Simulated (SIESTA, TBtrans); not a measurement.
# Green-function transport: 13 atomic layers of ZnSe(001), Se-terminated, between Ag(100) leads (relaxed at zero bias, lead layers held), part 2 of 3

Which level of theory is enough for the transmission of 13 atomic layers of ZnSe(001), Se-terminated, between Ag(100) leads (relaxed at zero bias, lead layers held)? The current runs along the third cell vector; the first and last atoms are layers of the leads.

SIESTA 5.4.2 and TBtrans 5.4.2; PBE, numerical atomic orbitals (DZP), PseudoDojo norm-conserving files converted to PSML; other levels are named step by step (the session's first sound run).

So far. Step 2 (Relaxing the channel): The path lists 4 of the run's 5 geometries; the energy of the last one is missing from the table. From the first geometry to the last the energy changes by -0.131 eV. Step 3 (One principal layer of the lead): SIESTA lists orbital radii in bohr. The longest on the lead's atoms, 6.90 bohr, is 3.65 Å, so two such orbitals overlap up to 7.30 Å; the nearest atoms of layers two apart are 10.58 Å apart.

## Step 4: Self-consistent junction, 0 V, case PBE, DZP, periodic

This step: PBE, numerical atomic orbitals (DZP), PseudoDojo norm-conserving files converted to PSML; periodic run of the junction (SIESTA 5.4.2).

System of this step: 13 atomic layers of ZnSe(001), Se-terminated, between Ag(100) leads as built, then relaxed. The cell holds 39 atoms: 26 Ag, 7 Se and 6 Zn. Its edges and angles: a = 4.150 Å, b = 4.150 Å, c = 45.320 Å, α = 90.0°, β = 90.0°, γ = 90.0°. Regions: left electrode layer, 8 atoms (8 Ag); scattering region, 23 atoms (10 Ag, 7 Se and 6 Zn); right electrode layer, 8 atoms (8 Ag). The structure's axis is c.

The junction runs as a periodic cell, and its Hamiltonian is saved for the transmission.

Contents of DEV.fdf:

```
SystemLabel DEV
NumberOfAtoms 39
NumberOfSpecies 3
%block ChemicalSpeciesLabel
  1 47 Ag
  2 34 Se
  3 30 Zn
%endblock ChemicalSpeciesLabel
LatticeConstant 1.0 Ang
%block LatticeVectors
  4.150000 0.000000 0.000000
  0.000000 4.150000 0.000000
  0.000000 0.000000 45.319849
%endblock LatticeVectors
AtomicCoordinatesFormat Ang
%block AtomicCoordinatesAndAtomicSpecies
  0.000000 0.000000 1.037500 1
  2.075000 2.075000 1.037500 1
  2.075000 0.000000 3.112500 1
  0.000000 2.075000 3.112500 1
  0.000000 0.000000 5.187500 1
  2.075000 2.075000 5.187500 1
  2.075000 0.000000 7.262500 1
  0.000000 2.075000 7.262500 1
  -0.000000 -0.000000 9.313822 1
  2.075000 2.075000 9.316378 1
  2.075000 -0.000000 11.303772 1
  -0.000000 2.075000 11.428231 1
  0.000000 -0.000000 13.242322 2
  2.075000 -0.000000 14.652298 3
  2.075000 2.075000 16.018508 2
  0.000000 2.075000 17.407740 3
  0.000000 0.000000 18.809927 2
  2.075000 -0.000000 20.216734 3
  2.075000 2.075000 21.621403 2
  -0.000000 2.075000 23.028159 3
  -0.000000 0.000000 24.433626 2
  2.075000 0.000000 25.835554 3
  2.075000 2.075000 27.227217 2
  0.000000 2.075000 28.593075 3
  0.000000 -0.000000 29.995928 2
  2.075000 0.000000 31.817236 1
  0.000000 2.075000 31.941806 1
  -0.000000 -0.000000 33.933671 1
  2.075000 2.075000 33.931805 1
  2.075000 0.000000 35.990396 1
  0.000000 2.075000 35.992494 1
  0.000000 0.000000 38.057349 1
  2.075000 2.075000 38.057349 1
  2.075000 0.000000 40.132349 1
  0.000000 2.075000 40.132349 1
  0.000000 0.000000 42.207349 1
  2.075000 2.075000 42.207349 1
  2.075000 0.000000 44.282349 1
  0.000000 2.075000 44.282349 1
%endblock AtomicCoordinatesAndAtomicSpecies
XC.Functional GGA
XC.Authors PBE
PAO.BasisSize DZP
PAO.EnergyShift 0.01 Ry
PAO.SplitNorm 0.15
Mesh.Cutoff 300 Ry
ElectronicTemperature 300 K
Spin non-polarized
MaxSCFIterations 200
SCF.MustConverge true
SCF.DM.Tolerance 0.0001
SCF.H.Tolerance 0.001 eV
SCF.Mixer.Method Pulay
SCF.Mixer.Weight 0.05
SCF.Mixer.History 10
WriteMullikenPop 1
%block kgrid.MonkhorstPack
  6 0 0 0.0
  0 6 0 0.0
  0 0 2 0.0
%endblock kgrid.MonkhorstPack
%block TS.Elecs
  Left
  Right
%endblock TS.Elecs
%block TS.Elec.Left
  HS ELEC.TSHS
  DM-init bulk
  chemical-potential Left
  semi-inf-direction -A3
  electrode-position 1
  bulk true
  Eta 0.0001 eV
  Out-of-core true
  tbt.Out-of-core false
%endblock TS.Elec.Left
%block TS.Elec.Right
  HS ELEC.TSHS
  DM-init bulk
  chemical-potential Right
  semi-inf-direction +A3
  electrode-position end -1
  bulk true
  Eta 0.0001 eV
  Out-of-core true
  tbt.Out-of-core false
%endblock TS.Elec.Right
%block TS.ChemPots
  Left
  Right
%endblock TS.ChemPots
%block TS.ChemPot.Left
  mu V/2
  contour.eq
    begin
      C-Left
      T-Left
    end
%endblock TS.ChemPot.Left
%block TS.Contour.C-Left
  part circle
  from -150.0 eV + V/2 to -10 kT + V/2
  points 40
  method g-legendre
%endblock TS.Contour.C-Left
%block TS.Contour.T-Left
  part tail
  from prev to inf
  points 10
  method g-fermi
%endblock TS.Contour.T-Left
%block TS.ChemPot.Right
  mu -V/2
  contour.eq
    begin
      C-Right
      T-Right
    end
%endblock TS.ChemPot.Right
%block TS.Contour.C-Right
  part circle
  from -150.0 eV - V/2 to -10 kT - V/2
  points 40
  method g-legendre
%endblock TS.Contour.C-Right
%block TS.Contour.T-Right
  part tail
  from prev to inf
  points 10
  method g-fermi
%endblock TS.Contour.T-Right
TS.Elecs.Neglect.Principal true
TS.Contours.Eq.Pole 2.5 eV
%block TS.Contours.nEq
  neq
%endblock TS.Contours.nEq
%block TS.Contour.nEq.neq
  part line
  from -|V|/2 - 5 kT to |V|/2 + 5 kT
  delta 0.02 eV
  method mid-rule
%endblock TS.Contour.nEq.neq
Diag.ParallelOverK true
SaveElectrostaticPotential true
DM.UseSaveDM true
SolutionMethod diagon
TS.HS.Save true
```

The run is started by

```sh
> OMP_NUM_THREADS=1 mpirun -n 4 siesta DEV.fdf > periodic.scf0.out
```

What it wrote:

```text
[set-up: chosen lines alone; mixer, timer, moment and ruler lines and repeats of a warning are left out throughout]
                           *  WELCOME TO SIESTA  *
reinit: Reading from file DEV.fdf
reinit: System Label: DEV
Semicore shell(s) with  8 electrons included in the valence for Ag
Semicore shell(s) with 10 electrons included in the valence for Se
Semicore shell(s) with  8 electrons included in the valence for Zn
# WARNING: This information might be incomplete!
siesta: System type = bulk
initatomlists: Number of atoms, orbitals, and projectors:     39   734   702
redata: Spin configuration                          = none
redata: Mesh Cutoff                                 =   300.0000 Ry
redata: Max. number of SCF Iter                     =      200
Total number of electrons:   726.000000
siesta: k-grid: Number of k-points = 46
Attempting to read DM from file... Failed...
InitMesh: MESH = 48 x 48 x 480 = 1105920
InitMesh: Mesh cutoff (required, used) =   300.000   310.033 Ry
[...]
iscf     Eharris(eV)        E_KS(eV)     FreeEng(eV)     dDmax    Ef(eV) dHmax(eV)
   scf:    1  -166103.321071  -166602.155058  -166602.203355  1.494735 -0.210859 61.100229
   scf:    2  -166499.527686  -166623.736299  -166623.761952  0.559714 -0.222090 77.070211
   scf:    3  -166738.968813  -166716.500840  -166716.519963  0.702568 -0.567582 21.223693
   scf:    4  -166768.117356  -166746.361771  -166746.383137  0.126055 -0.790793 27.960345
   scf:    5  -166811.612397  -166797.380032  -166797.394128  0.329283 -1.558643 34.503269
   scf:    6  -166845.860958  -166831.655590  -166831.670689  0.142083 -1.868524 16.302759
   scf:    7  -166852.108680  -166847.031107  -166847.050858  0.279869 -2.327811 14.288179
   scf:    8  -166852.962110  -166850.893023  -166850.910454  0.046900 -2.235284  6.763080
   scf:    9  -166851.940613  -166851.520685  -166851.537288  0.019989 -2.194528  3.723528
   scf:   10  -166851.576921  -166851.675769  -166851.692506  0.024297 -2.167125  1.430427
   scf:   11  -166851.640861  -166851.695783  -166851.712159  0.007439 -2.180610  1.712293
   scf:   12  -166851.740083  -166851.747195  -166851.763580  0.013646 -2.173442  0.577069
   scf:   13  -166851.768914  -166851.762947  -166851.779177  0.016929 -2.205678  0.678073
   scf:   14  -166851.775331  -166851.771419  -166851.787731  0.005582 -2.232315  0.354743
   scf:   15  -166851.770626  -166851.772992  -166851.789167  0.008042 -2.248889  0.384349
   scf:   16  -166851.773010  -166851.774861  -166851.791041  0.002506 -2.261700  0.198166
   scf:   17  -166851.775929  -166851.775579  -166851.791776  0.001048 -2.259924  0.075922
   scf:   18  -166851.775782  -166851.775729  -166851.791933  0.000794 -2.259720  0.030110
   scf:   19  -166851.775972  -166851.775872  -166851.792088  0.000670 -2.261305  0.013779
   scf:   20  -166851.775901  -166851.775888  -166851.792108  0.000205 -2.261821  0.009392
   scf:   21  -166851.775905  -166851.775897  -166851.792120  0.000152 -2.262169  0.006597
   scf:   22  -166851.775904  -166851.775901  -166851.792125  0.000095 -2.262330  0.005561
   scf:   23  -166851.775906  -166851.775904  -166851.792130  0.000160 -2.262563  0.003231
   scf:   24  -166851.775904  -166851.775904  -166851.792131  0.000095 -2.262821  0.002242
   scf:   25  -166851.775904  -166851.775904  -166851.792131  0.000049 -2.262924  0.001948
   scf:   26  -166851.775904  -166851.775904  -166851.792132  0.000090 -2.263072  0.001579
   scf:   27  -166851.775903  -166851.775903  -166851.792133  0.000056 -2.263095  0.000823
SCF Convergence by DM+H criterion
max |DM_out - DM_in|         :     0.0000555909
max |H_out - H_in|      (eV) :     0.0008225997
SCF cycle converged after 27 iterations
[...]
siesta: E_KS(eV) =          -166851.7759
[...]
Max    0.118577    constrained
[...]
siesta: Final energy (eV):
siesta:  Band Struct. =  -24763.720758
siesta:       Kinetic =   67615.618649
siesta:       Hartree =  122337.063905
siesta:         Edftu =       0.000000
siesta:       Eso     =       0.000000
siesta:    Ext. field =       0.000000
siesta:         Exch. =  -23346.598454
siesta:         Corr. =   -1324.378882
siesta:     Bulk bias =       0.000000
siesta:   Exch.-corr. =  -24670.977337
siesta:  Ion-electron = -315956.337758
siesta:       Ion-ion =  -16177.143363
siesta:       Ekinion =       0.000000
siesta: D3 dispersion =       0.000000
siesta:         Total = -166851.775903
siesta:         Fermi =      -2.263095
[...]
WARNING: BASIS_ENTHALPY and BASIS_HARRIS_ENTHALPY files are deprecated. They will be removed in future releases.
[...]
Job completed
Job completed
```

Wall time 14 min (4 MPI ranks of Intel Xeon Platinum 8259CL at 2.50GHz (Skylake/Cascade Lake), shared host); peak memory 1.5 GiB.

This step gave:

```
free energy  : -166851.7921 eV
Fermi energy : -2.263 eV
orbitals     : 734
lead step    : -0.01453 eV
```

This run is periodic; the leads' self-energies come in only at the next step. Counted from each run's Fermi level, the end layer's on-site energies lie 0.015 eV from those of the bulk electrode, a small step on average.

## Step 5: Transmission at zero bias, case PBE, DZP, periodic

This step: PBE, numerical atomic orbitals (DZP), PseudoDojo norm-conserving files converted to PSML; Hamiltonian of the periodic cell between leads' self-energies (TBtrans 5.4.2).

With the Hamiltonian fixed, the transmission follows on an energy grid along the real axis; no further self-consistency is needed.

Contents of TBT.fdf:

```
TS.Voltage 0 eV
TBT.HS DEV.TSHS
%block TBT.k
  12 0 0 0.0
  0 12 0 0.0
  0 0 1 0.0
%endblock TBT.k
%block TBT.Contour.line
  from -1.02 eV to 1.02 eV
  delta 0.04 eV
  method mid-rule
%endblock TBT.Contour.line
TBT.T.Bulk true
TBT.DOS.Gf true
TBT.T.Eig 0
TBT.Elecs.Eta 0.0001 eV
%include DEV.fdf
```

The run is started by

```sh
> OMP_NUM_THREADS=1 mpirun -n 4 tbtrans TBT.fdf > periodic.tbt0.out
```

What it wrote:

```text
[set-up: chosen lines alone; mixer, timer, moment and ruler lines and repeats of a warning are left out throughout]
                           *  WELCOME TO TBtrans  *
reinit: Reading from file TBT.fdf
reinit: System Label: DEV
tbt: Number of transport k-points = 74
tbt: Electronic temperature (reference)             =  300.0000 K
tbt: No applied bias
tbt:           >> Electrodes <<
tbt: >> Left
tbt:   Chemical shift                               =    0.000000 eV
tbt:   Electronic temperature                       =  300.000000 K
tbt:   Electrode self-energy imaginary Eta          =  0.1000E-03 eV
tbt: >> Right
tbt:   Chemical shift                               =    0.000000 eV
tbt:   Electronic temperature                       =  300.000000 K
tbt:   Electrode self-energy imaginary Eta          =  0.1000E-03 eV
ts:              >> TBtrans contour <<
 Left principal cell is perfect!
 Right principal cell is perfect!
Region (23): [A]-device
  [ 9 -- 31 ]
  [ 1 -- 8 ]
  [ 9 -- 14 ]
  [ 32 -- 39 ]
  [ 25 -- 31 ]
Region (5): [TRI] device region
tbt: [memory] sum of electrode and sparse: 12.263 MB
tbt: Estimated file size of DEV.TBT.nc: 10.620 MB
[...]
Currents (ensure entire Fermi function window):
Left -> Right, V [V] / I [A]:  0.00000     V /  0.00000     A
Left -> Right, V [V] / P [W]:  0.00000     V /  0.00000     W
```

Elapsed: 7 min, on 4 MPI ranks; peak memory 0.25 GiB.

This step gave:

* transmission at the Fermi level: 0.001054
* open channels of the lead: 1.840
* conductance: 0.001065 G₀
* conductance per area: 4.79e11 S/m²
* thermopower: -10.57 μV/K

One spin. Transmission against energy, zero at the Fermi level:

energy (eV), transmission and a bar:
```
   -1.000     0.0056 ####
   -0.960     0.0061 #####
   -0.920     0.0275 #########################
   -0.880     0.0099 ########
   -0.840     0.0087 #######
   -0.800     0.0025 ##
   -0.720     0.0017 #
   -0.680     0.0016 #
   -0.640     0.0016 #
   -0.560     0.0012 
   -0.520     0.0011 
   -0.440     0.0010 
   -0.400     0.0010 
   -0.360     0.0009 
   -0.280     0.0009 
   -0.240     0.0009 
   -0.200     0.0009 
   -0.120     0.0009 
   -0.080     0.0010 
   -0.040     0.0010 
    0.000     0.0011 
    0.040     0.0011 
    0.080     0.0012 
    0.120     0.0013 
    0.200     0.0016 #
    0.240     0.0018 #
    0.280     0.0020 #
    0.360     0.0027 ##
    0.400     0.0032 ##
    0.440     0.0038 ###
    0.520     0.0054 ####
    0.560     0.0064 #####
    0.640     0.0088 #######
    0.680     0.0099 ########
    0.720     0.0111 ##########
    0.800     0.0146 #############
    0.840     0.0176 ################
    0.880     0.0221 ####################
    0.960     0.0320 #############################
    1.000     0.0332 ##############################
```

At the mean Fermi level; k in fractions of b1, b2. Transmission by k, the first 40 of 74 rows:

```tsv
k1	k2	weight	t
-0.4167	0	0.01389	6.60e-4
-0.3333	0	0.01389	4.71e-4
-0.25	0	0.01389	4.35e-4
-0.1667	0	0.01389	1.51e-4
-0.08333	0	0.01389	0.007351
0	0	0.006944	0.1099
0.5	0	0.006944	6.39e-4
-0.4167	0.08333	0.01389	1.31e-4
-0.3333	0.08333	0.01389	1.11e-4
-0.25	0.08333	0.01389	9.40e-5
-0.1667	0.08333	0.01389	4.32e-5
-0.08333	0.08333	0.01389	2.08e-4
0	0.08333	0.01389	0.007365
0.08333	0.08333	0.01389	2.08e-4
0.1667	0.08333	0.01389	4.32e-5
0.25	0.08333	0.01389	9.40e-5
0.3333	0.08333	0.01389	1.11e-4
0.4167	0.08333	0.01389	1.31e-4
0.5	0.08333	0.01389	1.28e-4
-0.4167	0.1667	0.01389	2.37e-7
-0.3333	0.1667	0.01389	1.20e-6
-0.25	0.1667	0.01389	2.38e-6
-0.1667	0.1667	0.01389	7.62e-7
-0.08333	0.1667	0.01389	4.32e-5
0	0.1667	0.01389	1.51e-4
0.08333	0.1667	0.01389	4.32e-5
0.1667	0.1667	0.01389	7.62e-7
0.25	0.1667	0.01389	2.38e-6
0.3333	0.1667	0.01389	1.20e-6
0.4167	0.1667	0.01389	2.37e-7
0.5	0.1667	0.01389	8.93e-8
-0.4167	0.25	0.01389	1.25e-7
-0.3333	0.25	0.01389	1.06e-7
-0.25	0.25	0.01389	1.65e-8
-0.1667	0.25	0.01389	2.36e-6
-0.08333	0.25	0.01389	9.10e-5
0	0.25	0.01389	4.20e-4
0.08333	0.25	0.01389	9.10e-5
0.1667	0.25	0.01389	2.36e-6
0.25	0.25	0.01389	1.65e-8
```

Mulliken DOS an atom, one spin over height of the atomic layer and energy from the Fermi level.

Ten even steps from '0' (0.00 states/eV) to '9' (0.74 states/eV), each cell a mean:
```
110000000000000111
110000000000000111
110000000000000111
110000000000000111
110000000000000111
110000000000000221
110000000000000111
110000000000000112
110000000000000111
110000000000000111
111000000000001111
111000000000001111
111000000000001111
111000000000001111
111000000000001111
111000000000001111
111000000000001111
114000000000004111
113000000000004111
125010000000109211
128010000000103111
114000000000004111
```
Columns: height of the atomic layer (Å) from 9.32 to 36.0 (not evenly spaced); rows upwards: energy from the Fermi level (eV) from -1 to 1.

One spin. Open channels of the lead against energy, zero at the Fermi level:

```tsv
energy (eV)	open channels of the lead
-1.000	1.53
-0.960	1.56
-0.880	1.56
-0.840	1.62
-0.800	1.67
-0.720	1.67
-0.680	1.67
-0.640	1.67
-0.560	1.70
-0.520	1.70
-0.440	1.76
-0.400	1.76
-0.360	1.81
-0.280	1.78
-0.240	1.78
-0.200	1.84
-0.120	1.84
-0.080	1.84
-0.040	1.84
0.000	1.84
0.040	1.84
0.080	1.84
0.120	1.78
0.200	1.81
0.240	1.87
0.280	1.92
0.360	1.98
0.400	1.98
0.440	1.87
0.520	1.92
0.560	1.92
0.640	1.92
0.680	1.92
0.720	1.92
0.800	1.98
0.840	1.98
0.880	1.98
0.960	1.92
1.000	1.92
```

One spin; device region. Density of states, device against energy, zero at the Fermi level; read off at these points:

energy (eV), density of states, device (states/eV) and a bar from the least value:
```
   -1.000       2.42 ###########
   -0.920       2.33 ##########
   -0.880       1.75 ####
   -0.840       4.45 ##############################
   -0.800       1.47 ##
   -0.760       3.89 #########################
   -0.720       1.59 ###
   -0.640       2.94 ################
   -0.600       1.42 #
   -0.520       1.44 #
   -0.440       1.58 ###
   -0.360       1.52 ##
   -0.320       1.52 ##
   -0.240       1.38 #
   -0.160       1.43 #
   -0.120       1.42 #
   -0.040       1.40 #
    0.000       1.55 ##
    0.040       1.37 #
    0.120       1.30 
    0.160       1.29 
    0.240       1.35 
    0.320       1.50 ##
    0.360       1.46 ##
    0.440       1.30 
    0.480       1.90 ######
    0.520       1.41 #
    0.600       1.42 #
    0.640       1.41 #
    0.720       1.40 #
    0.800       1.39 #
    0.880       1.38 #
    0.920       1.40 #
    1.000       1.43 #
```

The conductance is 0.00106 G0. The thermopower is negative, since T(E) rises through the Fermi level. A single transverse k-point gives 72 % of T at the Fermi level, so the value hangs on the mesh. By hand: With G0 = 2e²/h = 77.48 µS, G = 0.00106 × 77.48 µS = 0.0825 µS, a resistance of 12.1 MΩ a cell. Mott's formula S = −(π²k²T/3e) d ln T/dE has the factor 7.33 µV/K × eV at 300 K; T(−0.05 eV) = 9.91e-4 and T(+0.05 eV) = 0.001141 give a slope of 1.41 per eV and S ≈ -10.3 µV/K, against -10.6 from the full integral. Per area that is a resistance of 2.09 Ω µm². The largest transmission lies at normal incidence, 0.11.

(Part 2 of 3 ends here.)

[Logs are printed without paths, hosts, clocks, repeated set-up lines and the standing remarks that a program may print on its own settings, such as how far it seeks lower states.]

[Hosts, paths, dates, database ids (printed as entryN), source tags and the programs' standing remarks are cut or masked in the printed files.]

[The hand estimate by Mott's formula is printed only where it lies within 25 % of the full integral.]
